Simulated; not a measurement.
# The built-in dipole of two-faced layers: capped honeycombs, from H-CC-F chair to F-AlN-H chair

A layer with unlike faces has two vacuum levels. Is the higher one on the side of the more electronegative element, and does the step grow with the difference?

How it was computed: unnamed code, plane waves with PAW datasets (the program's set soft_2), PBE with a dispersion term; cell and atoms relaxed, 18 Å of vacuum with a dipole correction, no spin-orbit coupling; no spin. The step is the upper vacuum level less the lower; electronegativities are Pauling's.

What came out:

| layer | upper / lower face | electronegativity, upper less lower | step (eV) | dipole per cell (D) | gap (eV) |
| --- | --- | --- | --- | --- | --- |
| H-CC-F chair | H / F | −1.78 | −4.81 | +0.73 | 2.60 |
| H-SiC-F chair | H / F | −1.78 | −2.39 | +0.54 | 2.69 |
| H-CC-Cl chair | H / Cl | −0.96 | −2.07 | +0.36 | 0.42 |
| H-SiSi-F chair | H / F | −1.78 | −1.93 | +0.67 | 1.65 |
| H-SiSi-Cl chair | H / Cl | −0.96 | −1.11 | +0.38 | 1.87 |
| H-GaAs-Cl chair | H / Cl | −0.96 | −0.62 | +0.23 | 1.36 |
| F-SiC-H chair | F / H | +1.78 | +4.29 | −0.96 | 3.50 |
| F-GaN-H chair | F / H | +1.78 | +7.27 | −1.76 | 2.34 |
| F-AlN-H chair | F / H | +1.78 | +7.34 | −1.67 | 3.05 |

What this shows: In 9 of 9 layers the higher vacuum level lies on the more electronegative face by over 0.1 eV. The step runs from −4.81 eV (H-CC-F chair) to +7.34 eV (F-AlN-H chair) and follows the difference closely (correlation 0.96), mostly through its sign. Worked for F-AlN-H chair: the step is −p/(ε₀A), so p = −(+7.34) × 8.59 Å² / 180.95 V·Å = −0.348 e·Å, or −1.67 D; a positive dipole points up.

Caveats: The layers are built from prototypes, and their stability was not tested; gaps of layers with heavy elements would shrink with spin-orbit coupling. The polar backbone adds to the step of the caps. The table is a selection: not every member that was run is listed.

Wall times in the study that this comes from, which may hold more runs than are used here (PBE-D3(BJ), 4 atoms, cutoff 420 eV), on shared hosts:

| run | formula | k-mesh | hardware | runs | wall time |
| --- | --- | --- | --- | --- | --- |
| cell relaxation | HC2F; Si2HCl | 12×12×1 to 18×18×1 | 2 threads of Arm Neoverse V1 | 2 | 41 to 48 s each |
| SCF, bands and DOS | HC2F; Si2HCl | 18×18×1 to 24×24×1 | 2 threads of Arm Neoverse V1 | 2 | 10 to 12 s each |
| SCF and bands | HC2F; Si2HCl | 18×18×1 to 24×24×1 | 2 threads of Arm Neoverse V1 | 4 | 11 to 13 s each |
| cell relaxation | SiHCF; Si2HF | 12×12×1 | 2 threads of Intel Xeon Platinum 8375C at 2.90GHz (Ice Lake) | 2 | 38 to 47 s each |
| SCF, bands and DOS | SiHCF; Si2HF | 18×18×1 | 2 threads of Intel Xeon Platinum 8375C at 2.90GHz (Ice Lake) | 2 | 6.5 to 7.8 s each |
| SCF and bands | SiHCF; Si2HF | 18×18×1 | 2 threads of Intel Xeon Platinum 8375C at 2.90GHz (Ice Lake) | 4 | 6.8 to 8.4 s each |
| cell relaxation | HC2Cl | 18×18×1 | 2 threads of Arm Neoverse V2 | 1 | 59 s |
| SCF, bands and DOS | HC2Cl | 24×24×1 | 2 threads of Arm Neoverse V2 | 1 | 8.8 s |
| SCF and bands | HC2Cl | 24×24×1 | 2 threads of Arm Neoverse V2 | 2 | 10 s each |
| cell relaxation | GaAsHCl | 12×12×1 | 2 threads of AMD EPYC 9R45 (Zen 5) | 1 | 30 s |
| SCF, bands and DOS | GaAsHCl | 12×12×1 | 2 threads of AMD EPYC 9R45 (Zen 5) | 1 | 4.6 s |
| SCF and bands | GaAsHCl | 12×12×1 | 2 threads of AMD EPYC 9R45 (Zen 5) | 2 | 4.8 to 4.9 s each |
| cell relaxation | SiHCF | 12×12×1 | 2 threads of Intel Xeon Platinum 8559C (Emerald Rapids) | 1 | 23 s |
| SCF, bands and DOS | SiHCF | 18×18×1 | 2 threads of Intel Xeon Platinum 8559C (Emerald Rapids) | 1 | 5.1 s |
| SCF and bands | SiHCF | 18×18×1 | 2 threads of Intel Xeon Platinum 8559C (Emerald Rapids) | 2 | 5.6 to 6 s each |
| cell relaxation | GaHNF | 12×12×1 | 2 threads of Arm Neoverse N1 | 1 | 89 s |
| SCF, bands and DOS | GaHNF | 18×18×1 | 2 threads of Arm Neoverse N1 | 1 | 19 s |
| SCF and bands | GaHNF | 18×18×1 | 2 threads of Arm Neoverse N1 | 2 | 21 to 22 s each |
| cell relaxation | AlHNF | 12×12×1 | 2 threads of Intel Xeon 6975P-C (Granite Rapids) | 1 | 46 s |
| SCF, bands and DOS | AlHNF | 18×18×1 | 2 threads of Intel Xeon 6975P-C (Granite Rapids) | 2 | 42 to 45 s each |
| SCF and bands | AlHNF | 18×18×1 | 2 threads of Intel Xeon 6975P-C (Granite Rapids) | 4 | 11 to 12 s each |
